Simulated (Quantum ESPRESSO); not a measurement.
# MgS (Niningerite): modes at Γ and the response to a field, part 3 of 4

Aim: the zone-centre modes of MgS (Niningerite).

Quantum ESPRESSO 7.5; DFT LDA, scalar-relativistic, plane waves, PseudoDojo norm-conserving pseudopotentials.

So far. Step 6 (Modes with the sum rule): The rule moves no optical mode by more than 0.1 cm⁻¹. Step 7 (Modes along a direction of q (1 0 0)): The field moves one mode, from 251 to 403 cm⁻¹; the others stay.

### 9. Linear response at Γ, volume × 0.94

It starts from a fresh copy of the ground state of step 8.

Contents of ph.in:

```
phonons
&inputph
   prefix = 'x'
   outdir = './tmp'
   fildyn = 's.dyn'
   tr2_ph = 1.0d-18
   epsil = .true.
/
0.000000000000 0.000000000000 0.000000000000
```

Started as:

```
$ OMP_NUM_THREADS=1 mpirun -n 4 ph.x -nk 4 -in ph.in > ph.out
```

What it wrote:

```text
[banners, grids, parts of the stress and lines that vanish by symmetry left out]
[banner, memory and clock lines left out]
Program PHONON v.7.5

     ./tmp/x.save/

     IMPORTANT: XC functional enforced from input :
     Exchange-correlation= PW
                           (   1   4   0   0   0   0   0)
     Any further DFT definition will be discarded
     Please, verify this is what you really want

     G-vector sticks info

     Reading collected, re-writing distributed wavefunctions in ./tmp/

     Number and degeneracy of irreps per q-point
       N         xq(1)         xq(2)         xq(3)   N irreps
       1   0.000000000   0.000000000   0.000000000       2
        3   3

     Calculation of q =    0.0000000   0.0000000   0.0000000

     phonons

     bravais-lattice index     =            0
     lattice parameter (alat)  =       6.7172  a.u.
     unit-cell volume          =     214.3163 (a.u.)^3
     number of atoms/cell      =            2
     number of atomic types    =            2
     kinetic-energy cut-off    =      92.0000  Ry
     charge density cut-off    =     368.0000  Ry
     convergence threshold     =      1.0E-18
     beta                      =       0.7000
     number of iterations used =            4
     Exchange-correlation= PW
                           (   1   4   0   0   0   0   0)

     celldm(1)=    6.71723  celldm(2)=    0.00000  celldm(3)=    0.00000
     celldm(4)=    0.00000  celldm(5)=    0.00000  celldm(6)=    0.00000

     crystal axes: (cart. coord. in units of alat)
               a(1) = ( -0.7071  0.0000  0.7071 )
               a(2) = (  0.0000  0.7071  0.7071 )
               a(3) = ( -0.7071  0.7071  0.0000 )

     reciprocal axes: (cart. coord. in units 2 pi/alat)
               b(1) = ( -0.7071 -0.7071  0.7071 )
               b(2) = (  0.7071  0.7071  0.7071 )
               b(3) = ( -0.7071  0.7071 -0.7071 )

     Atoms inside the unit cell:

     Cartesian axes

     site n.  atom      mass           positions (alat units)
        1  Mg     24.3050   tau(    1) = (    0.00000    0.00000    0.00000  )
        2  S      32.0600   tau(    2) = (   -0.70711    0.70711    0.70711  )

     Computing dynamical matrix for
                    q = (   0.0000000   0.0000000   0.0000000 )

     49 Sym.Ops. (with q -> -q+G )

     G cutoff =  420.5990  (  25605 G-vectors)     FFT grid: ( 45, 45, 45)
     number of k points=    29
                       cart. coord. in units 2pi/alat
        k(    1) = (   0.0000000   0.0000000   0.0000000), wk =   0.0039062
        k(    2) = (  -0.0883883   0.0883883  -0.0883883), wk =   0.0312500
        k(    3) = (  -0.1767767   0.1767767  -0.1767767), wk =   0.0312500
        [... further k-points left out ...]

     PseudoPot. # 1 for Mg read from file:
     ./pseudo/Mg.upf
     Pseudo is Norm-conserving, Zval = 10.0
     Using radial grid of 1510 points,  4 beta functions with:
                l(1) =   0
                l(2) =   0
                l(3) =   1
                l(4) =   1

     PseudoPot. # 2 for S  read from file:
     ./pseudo/S.upf
     Pseudo is Norm-conserving + core correction, Zval =  6.0
     Using radial grid of 1132 points,  6 beta functions with:
                l(1) =   0
                l(2) =   0
                l(3) =   1
                l(4) =   1
                l(5) =   2
                l(6) =   2

     Mode symmetry, O_h (m-3m)  point group:

     Electric field:
     Dielectric constant
     Born effective charges as d Force / d E

     Atomic displacements:
     There are    2 irreducible representations

     Representation     1      3 modes -  To be done

     Representation     2      3 modes -  To be done

     Alpha used in Ewald sum =   2.8000

     Electric Fields Calculation

      iter #   1   av.it.:   6.8
      thresh= 1.000E-02 alpha_mix =  0.700 |ddv_scf|^2 =  1.737E-07

      iter #   2   av.it.:  12.3
      thresh= 4.167E-05 alpha_mix =  0.700 |ddv_scf|^2 =  2.058E-08

      iter #   3   av.it.:  12.2
      thresh= 1.435E-05 alpha_mix =  0.700 |ddv_scf|^2 =  6.457E-11

      iter #   4   av.it.:  12.4
      thresh= 8.036E-07 alpha_mix =  0.700 |ddv_scf|^2 =  4.248E-13

      iter #   5   av.it.:  12.3
      thresh= 6.518E-08 alpha_mix =  0.700 |ddv_scf|^2 =  1.066E-14

      iter #   6   av.it.:  12.5
      thresh= 1.032E-08 alpha_mix =  0.700 |ddv_scf|^2 =  1.638E-17

      iter #   7   av.it.:  13.2
      thresh= 4.047E-10 alpha_mix =  0.700 |ddv_scf|^2 =  1.760E-19

     End of electric fields calculation

          Dielectric constant in cartesian axis

          (       5.670538159       0.000000000       0.000000000 )
          (       0.000000000       5.670538159      -0.000000000 )
          (       0.000000000      -0.000000000       5.670538159 )

          Effective charges (d Force / dE) in cartesian axis without acoustic sum rule applied (asr)

           atom    1  Mg    Mean Z*:        2.24199
      Ex  (        2.24199       -0.00000       -0.00000 )
      Ey  (       -0.00000        2.24199       -0.00000 )
      Ez  (       -0.00000       -0.00000        2.24199 )
           atom    2  S     Mean Z*:       -2.25568
      Ex  (       -2.25568        0.00000       -0.00000 )
      Ey  (        0.00000       -2.25568        0.00000 )
      Ez  (       -0.00000       -0.00000       -2.25568 )

          Effective charges Sum: Mean:       -0.01369
             -0.01369        0.00000       -0.00000
             -0.00000       -0.01369       -0.00000
             -0.00000       -0.00000       -0.01369

          Effective charges (d Force / dE) in cartesian axis with asr applied:
           atom    1  Mg    Mean Z*:        2.24883
      E*x (        2.24883       -0.00000       -0.00000 )
      E*y (       -0.00000        2.24883       -0.00000 )
      E*z (        0.00000       -0.00000        2.24883 )
           atom    2  S     Mean Z*:       -2.24883
      E*x (       -2.24883        0.00000        0.00000 )
      E*y (        0.00000       -2.24883        0.00000 )
      E*z (       -0.00000        0.00000       -2.24883 )

     Representation #   1 modes #   1   2   3

     Self-consistent Calculation

      iter #   1   av.it.:   6.7
      thresh= 1.000E-02 alpha_mix =  0.700 |ddv_scf|^2 =  1.176E-07

      iter #   2   av.it.:  12.7
      thresh= 3.430E-05 alpha_mix =  0.700 |ddv_scf|^2 =  1.212E-08

      iter #   3   av.it.:  12.6
      thresh= 1.101E-05 alpha_mix =  0.700 |ddv_scf|^2 =  1.371E-10

      iter #   4   av.it.:  12.5
      thresh= 1.171E-06 alpha_mix =  0.700 |ddv_scf|^2 =  2.489E-13

      iter #   5   av.it.:  12.9
      thresh= 4.989E-08 alpha_mix =  0.700 |ddv_scf|^2 =  6.125E-15

      iter #   6   av.it.:  12.9
      thresh= 7.826E-09 alpha_mix =  0.700 |ddv_scf|^2 =  1.295E-17

      iter #   7   av.it.:  13.3
      thresh= 3.599E-10 alpha_mix =  0.700 |ddv_scf|^2 =  1.902E-19

     End of self-consistent calculation

     Convergence has been achieved

     Representation #   2 modes #   4   5   6

     Self-consistent Calculation

      iter #   1   av.it.:   8.8
      thresh= 1.000E-02 alpha_mix =  0.700 |ddv_scf|^2 =  1.766E-06

      iter #   2   av.it.:  13.0
      thresh= 1.329E-04 alpha_mix =  0.700 |ddv_scf|^2 =  3.640E-08

      iter #   3   av.it.:  12.8
      thresh= 1.908E-05 alpha_mix =  0.700 |ddv_scf|^2 =  2.813E-09

      iter #   4   av.it.:  12.8
      thresh= 5.304E-06 alpha_mix =  0.700 |ddv_scf|^2 =  1.660E-11

      iter #   5   av.it.:  12.9
      thresh= 4.074E-07 alpha_mix =  0.700 |ddv_scf|^2 =  8.359E-14

      iter #   6   av.it.:  13.0
      thresh= 2.891E-08 alpha_mix =  0.700 |ddv_scf|^2 =  1.758E-16

      iter #   7   av.it.:  13.0
      thresh= 1.326E-09 alpha_mix =  0.700 |ddv_scf|^2 =  1.018E-17

      iter #   8   av.it.:  13.7
      thresh= 3.191E-10 alpha_mix =  0.700 |ddv_scf|^2 =  3.003E-21

     End of self-consistent calculation

     Convergence has been achieved

     Number of q in the star =    1
     List of q in the star:
          1   0.000000000   0.000000000   0.000000000

          Dielectric constant in cartesian axis

          (       5.670538159       0.000000000       0.000000000 )
          (       0.000000000       5.670538159      -0.000000000 )
          (       0.000000000      -0.000000000       5.670538159 )

          Effective charges (d Force / dE) in cartesian axis without acoustic sum rule applied (asr)

           atom    1  Mg    Mean Z*:        2.24199
      Ex  (        2.24199       -0.00000       -0.00000 )
      Ey  (       -0.00000        2.24199       -0.00000 )
      Ez  (       -0.00000       -0.00000        2.24199 )
           atom    2  S     Mean Z*:       -2.25568
      Ex  (       -2.25568        0.00000       -0.00000 )
      Ey  (        0.00000       -2.25568        0.00000 )
      Ez  (       -0.00000       -0.00000       -2.25568 )

          Effective charges Sum: Mean:       -0.01369
             -0.01369        0.00000       -0.00000
             -0.00000       -0.01369       -0.00000
             -0.00000       -0.00000       -0.01369

          Effective charges (d Force / dE) in cartesian axis with asr applied:
           atom    1  Mg    Mean Z*:        2.24883
      E*x (        2.24883       -0.00000       -0.00000 )
      E*y (       -0.00000        2.24883       -0.00000 )
      E*z (        0.00000       -0.00000        2.24883 )
           atom    2  S     Mean Z*:       -2.24883
      E*x (       -2.24883        0.00000        0.00000 )
      E*y (        0.00000       -2.24883        0.00000 )
      E*z (       -0.00000        0.00000       -2.24883 )

     Diagonalizing the dynamical matrix

     q = (    0.000000000   0.000000000   0.000000000 )

 **************************************************************************
     freq (    1) =       0.068366 [THz] =       2.280448 [cm-1]
     freq (    2) =       0.068366 [THz] =       2.280448 [cm-1]
     freq (    3) =       0.068366 [THz] =       2.280448 [cm-1]
     freq (    4) =       8.829714 [THz] =     294.527547 [cm-1]
     freq (    5) =       8.829714 [THz] =     294.527547 [cm-1]
     freq (    6) =       8.829714 [THz] =     294.527547 [cm-1]
 **************************************************************************

     Mode symmetry, O_h (m-3m)  point group:

     freq (   1-   3) =          2.3  [cm-1]   --> T_1u G_15  G_4- I
     freq (   4-   6) =        294.5  [cm-1]   --> T_1u G_15  G_4- I
```

It took 99 s on 4 MPI ranks of Arm Neoverse V2, shared host; 6.6 min of CPU time.

This step gave:

| Item | Value |
| --- | --- |
| miss of the charge sum rule | 0.01369 e |
| largest acoustic frequency at the zone centre before the sum rule | 2.28 cm⁻¹ |
| highest optical zone-centre mode (no LO-TO term) | 294.5 cm⁻¹ |
| lowest optical zone-centre mode | 294.5 cm⁻¹ |
| mean high-frequency dielectric constant | 5.670 |
| largest Born charge in size (third of the trace) | 2.256 e |

Born charge (rows field, columns displacement), before the sum rule (e), principal values of the symmetric part by kind of site:

```tsv
atom	atoms with these values	low	middle	high	mean
Mg1	1	2.24	2.24	2.24	2.24
S2	1	-2.26	-2.26	-2.26	-2.26
```

In full for Mg1:

```
2.24 0.00 0.00
0.00 2.24 0.00
0.00 0.00 2.24
```

High-frequency dielectric tensor:

```
5.67 0.00 0.00
0.00 5.67 0.00
0.00 0.00 5.67
```

The highest optical mode without the LO-TO term lies at 294.5 cm⁻¹.

### 10. Self-consistent run for the response, volume × 0.97

Contents of scf.in:

```
&control
   calculation = 'scf'
   prefix = 'x'
   outdir = './tmp'
   pseudo_dir = './pseudo'
   tprnfor = .true.
   tstress = .true.
/
&system
   ibrav = 0
   nat = 2
   ntyp = 2
   ecutwfc = 92.0
   occupations = 'fixed'
   nbnd = 10
/
&electrons
   conv_thr = 1.0d-12
   mixing_beta = 0.7
   electron_maxstep = 100
/
ATOMIC_SPECIES
 Mg     24.3050  Mg.upf
 S      32.0600  S.upf
CELL_PARAMETERS angstrom
    -2.539944284    0.000000000    2.539944284
     0.000000000    2.539944284    2.539944284
    -2.539944284    2.539944284    0.000000000
ATOMIC_POSITIONS crystal
 Mg     0.000000000   0.000000000   0.000000000
 S      0.500000000   0.500000000   0.500000000
K_POINTS automatic
 8 8 8 0 0 0
```

Started as:

```
$ OMP_NUM_THREADS=1 mpirun -n 4 pw.x -nk 4 -in scf.in > scf.out
```

What it wrote:

```text
[banners, grids, parts of the stress and lines that vanish by symmetry left out]
[banner, memory and clock lines left out]
Program PWSCF v.7.5

[...]
kinetic-energy cutoff     =      92.0000  Ry
     charge density cutoff     =     368.0000  Ry
     scf convergence threshold =      1.0E-12
[...]
Exchange-correlation= SLA  PW   NOGX NOGC
                           (   1   4   0   0   0   0   0)
[...]
48 Sym. Ops., with inversion, found
[...]
number of k points=    29
[...]
End of self-consistent calculation
[...]
highest occupied, lowest unoccupied level (ev):     7.0319    9.7415
!    total energy              =    -140.89826468 Ry
[...]
convergence has been achieved in  11 iterations
[...]
atom    1 type  1   force =     0.00000000    0.00000000    0.00000000
     atom    2 type  2   force =    -0.00000000    0.00000000    0.00000000
     Total force =     0.000000     Total SCF correction =     0.000000
[...]
total   stress  (Ry/bohr**3)                   (kbar)     P=       26.89
[...]
XML data file, charge density, pseudopotentials, collected wavefunctions
```

Elapsed: 5.9 s, on 4 MPI ranks; 23 s of CPU time.

Read from the output:

* volume per atom: 16.39 Å³
* pressure: 2.689 GPa
* gap on the k-mesh: 2.710 eV

### 11. Linear response at Γ, volume × 0.97

It starts from a fresh copy of the ground state of step 10.

ph.in is that of step 9.

Started as:

```
$ OMP_NUM_THREADS=1 mpirun -n 4 ph.x -nk 4 -in ph.in > ph.out
```

What it wrote:

```text
[banners, grids, parts of the stress and lines that vanish by symmetry left out]
[banner, memory and clock lines left out]
Program PHONON v.7.5

[...]
Exchange-correlation= PW
                           (   1   4   0   0   0   0   0)
[...]
kinetic-energy cut-off    =      92.0000  Ry
     charge density cut-off    =     368.0000  Ry
     convergence threshold     =      1.0E-18
[...]
Exchange-correlation= PW
                           (   1   4   0   0   0   0   0)
[...]
q = (   0.0000000   0.0000000   0.0000000 )
     49 Sym.Ops. (with q -> -q+G )
     G cutoff =  429.5010  (  26469 G-vectors)     FFT grid: ( 45, 45, 45)
     number of k points=    29
[...]
Mode symmetry, O_h (m-3m)  point group:
[...]
Dielectric constant
[...]
End of electric fields calculation
          Dielectric constant in cartesian axis
          (       5.654832679      -0.000000000       0.000000000 )
[...]
Ey  (        0.00000        2.27231       -0.00000 )
      Ez  (        0.00000       -0.00000        2.27231 )
           atom    2  S     Mean Z*:       -2.28528
      Ex  (       -2.28528       -0.00000       -0.00000 )
      Ey  (       -0.00000       -2.28528        0.00000 )
      Ez  (       -0.00000        0.00000       -2.28528 )
          Effective charges Sum: Mean:       -0.01297
[...]
Effective charges (d Force / dE) in cartesian axis with asr applied:
           atom    1  Mg    Mean Z*:        2.27880
[...]
atom    2  S     Mean Z*:       -2.27880
[...]
q = (    0.000000000   0.000000000   0.000000000 )
[...]
freq (    1) =       0.074572 [THz] =       2.487470 [cm-1]
     freq (    2) =       0.074572 [THz] =       2.487470 [cm-1]
     freq (    3) =       0.074572 [THz] =       2.487470 [cm-1]
     freq (    4) =       8.173553 [THz] =     272.640377 [cm-1]
     freq (    5) =       8.173553 [THz] =     272.640377 [cm-1]
     freq (    6) =       8.173553 [THz] =     272.640377 [cm-1]
[...]
Mode symmetry, O_h (m-3m)  point group:
     freq (   1-   3) =          2.5  [cm-1]   --> T_1u G_15  G_4- I
     freq (   4-   6) =        272.6  [cm-1]   --> T_1u G_15  G_4- I
```

The job ended after 100 s (4 MPI ranks; 6.7 min of CPU time).

Read from the output:

```yaml
miss_of_the_charge_sum_rule: 0.01297 e
largest_acoustic_frequency_at_the_zone_centre_before_the_sum_rule: 2.49 cm⁻¹
highest_optical_zone_centre_mode_no_lo_to_term: 272.6 cm⁻¹
lowest_optical_zone_centre_mode: 272.6 cm⁻¹
mean_high_frequency_dielectric_constant: 5.655
largest_born_charge_in_size_third_of_the_trace: 2.285 e
```

Born charge (rows field, columns displacement), before the sum rule (e), principal values of the symmetric part by kind of site:

```tsv
atom	atoms with these values	low	middle	high	mean
Mg1	1	2.27	2.27	2.27	2.27
S2	1	-2.29	-2.29	-2.29	-2.29
```

In full for S2:

```
-2.29  0.00  0.00
 0.00 -2.29  0.00
 0.00  0.00 -2.29
```

The highest optical mode without the LO-TO term lies at 272.6 cm⁻¹, -21.9 from the run before.

### 12. Ground state, volume × 1.03

Changes to scf.in since step 10:

```diff
@@ -25,5 +25,5 @@
 CELL_PARAMETERS angstrom
-    -2.539944284    0.000000000    2.539944284
-     0.000000000    2.539944284    2.539944284
-    -2.539944284    2.539944284    0.000000000
+    -2.591270118    0.000000000    2.591270118
+     0.000000000    2.591270118    2.591270118
+    -2.591270118    2.591270118    0.000000000
 ATOMIC_POSITIONS crystal
```

Started as:

```
$ OMP_NUM_THREADS=1 mpirun -n 4 pw.x -nk 4 -in scf.in > scf.out
```

What it wrote:

```text
[banners, grids, parts of the stress and lines that vanish by symmetry left out]
[banner, memory and clock lines left out]
Program PWSCF v.7.5

[...]
kinetic-energy cutoff     =      92.0000  Ry
     charge density cutoff     =     368.0000  Ry
     scf convergence threshold =      1.0E-12
[...]
Exchange-correlation= SLA  PW   NOGX NOGC
                           (   1   4   0   0   0   0   0)
[...]
48 Sym. Ops., with inversion, found
[...]
number of k points=    29
[...]
End of self-consistent calculation
[...]
highest occupied, lowest unoccupied level (ev):     6.3077    8.8946
!    total energy              =    -140.89832930 Ry
[...]
convergence has been achieved in  11 iterations
[...]
atom    1 type  1   force =     0.00000000   -0.00000000    0.00000000
     atom    2 type  2   force =    -0.00000000   -0.00000000   -0.00000000
     Total force =     0.000000     Total SCF correction =     0.000000
[...]
total   stress  (Ry/bohr**3)                   (kbar)     P=      -23.14
[...]
XML data file, charge density, pseudopotentials, collected wavefunctions
```

Run time: 6 s. Hardware: 4 MPI ranks; 24 s of CPU time.

This step gave:

| Property | Result |
| --- | --- |
| volume per atom | 17.40 Å³ |
| pressure | -2.314 GPa |
| gap on the k-mesh | 2.587 eV |

### 13. Linear response at Γ, volume × 1.03

It starts from a fresh copy of the ground state of step 12.

ph.in is that of step 11.

Started as:

```
$ OMP_NUM_THREADS=1 mpirun -n 4 ph.x -nk 4 -in ph.in > ph.out
```

What it wrote:

```text
[banners, grids, parts of the stress and lines that vanish by symmetry left out]
[banner, memory and clock lines left out]
Program PHONON v.7.5

[...]
Exchange-correlation= PW
                           (   1   4   0   0   0   0   0)
[...]
kinetic-energy cut-off    =      92.0000  Ry
     charge density cut-off    =     368.0000  Ry
     convergence threshold     =      1.0E-18
[...]
Exchange-correlation= PW
                           (   1   4   0   0   0   0   0)
[...]
q = (   0.0000000   0.0000000   0.0000000 )
     49 Sym.Ops. (with q -> -q+G )
     G cutoff =  447.0346  (  27941 G-vectors)     FFT grid: ( 45, 45, 45)
     number of k points=    29
[...]
Mode symmetry, O_h (m-3m)  point group:
[...]
Dielectric constant
[...]
End of electric fields calculation
          Dielectric constant in cartesian axis
          (       5.647652959      -0.000000000      -0.000000000 )
[...]
Ey  (        0.00000        2.33028       -0.00000 )
      Ez  (        0.00000       -0.00000        2.33028 )
           atom    2  S     Mean Z*:       -2.34219
      Ex  (       -2.34219       -0.00000        0.00000 )
      Ey  (       -0.00000       -2.34219        0.00000 )
      Ez  (        0.00000        0.00000       -2.34219 )
          Effective charges Sum: Mean:       -0.01190
[...]
Effective charges (d Force / dE) in cartesian axis with asr applied:
           atom    1  Mg    Mean Z*:        2.33624
[...]
atom    2  S     Mean Z*:       -2.33624
[...]
q = (    0.000000000   0.000000000   0.000000000 )
[...]
freq (    1) =       0.087087 [THz] =       2.904919 [cm-1]
     freq (    2) =       0.087087 [THz] =       2.904919 [cm-1]
     freq (    3) =       0.087087 [THz] =       2.904919 [cm-1]
     freq (    4) =       6.919204 [THz] =     230.799786 [cm-1]
     freq (    5) =       6.919204 [THz] =     230.799786 [cm-1]
     freq (    6) =       6.919204 [THz] =     230.799786 [cm-1]
[...]
Mode symmetry, O_h (m-3m)  point group:
     freq (   1-   3) =          2.9  [cm-1]   --> T_1u G_15  G_4- I
     freq (   4-   6) =        230.8  [cm-1]   --> T_1u G_15  G_4- I
```

It took 1.8 min on 4 MPI ranks.

Numbers from this step:

```yaml
miss_of_the_charge_sum_rule: 0.01191 e
largest_acoustic_frequency_at_the_zone_centre_before_the_sum_rule: 2.9 cm⁻¹
highest_optical_zone_centre_mode_no_lo_to_term: 230.8 cm⁻¹
lowest_optical_zone_centre_mode: 230.8 cm⁻¹
mean_high_frequency_dielectric_constant: 5.648
largest_born_charge_in_size_third_of_the_trace: 2.342 e
```

Born charge (rows field, columns displacement), before the sum rule (e), principal values of the symmetric part by kind of site:

```tsv
atom	atoms with these values	low	middle	high	mean
Mg1	1	2.33	2.33	2.33	2.33
S2	1	-2.34	-2.34	-2.34	-2.34
```

In full for Mg1:

```
2.33 0.00 0.00
0.00 2.33 0.00
0.00 0.00 2.33
```

The highest optical mode without the LO-TO term lies at 230.8 cm⁻¹, -41.8 from the run before.

(Part 3 of 4 ends here.)

[Host names and launcher messages were left out of these logs when they were recorded.]

[Logs are printed without paths, hosts, clocks, repeated set-up lines and the standing remarks that a program may print on its own settings, such as how far it seeks lower states.]

[Hosts, paths, dates, database ids (printed as entryN), source tags and the programs' standing remarks are cut or masked in the printed files.]
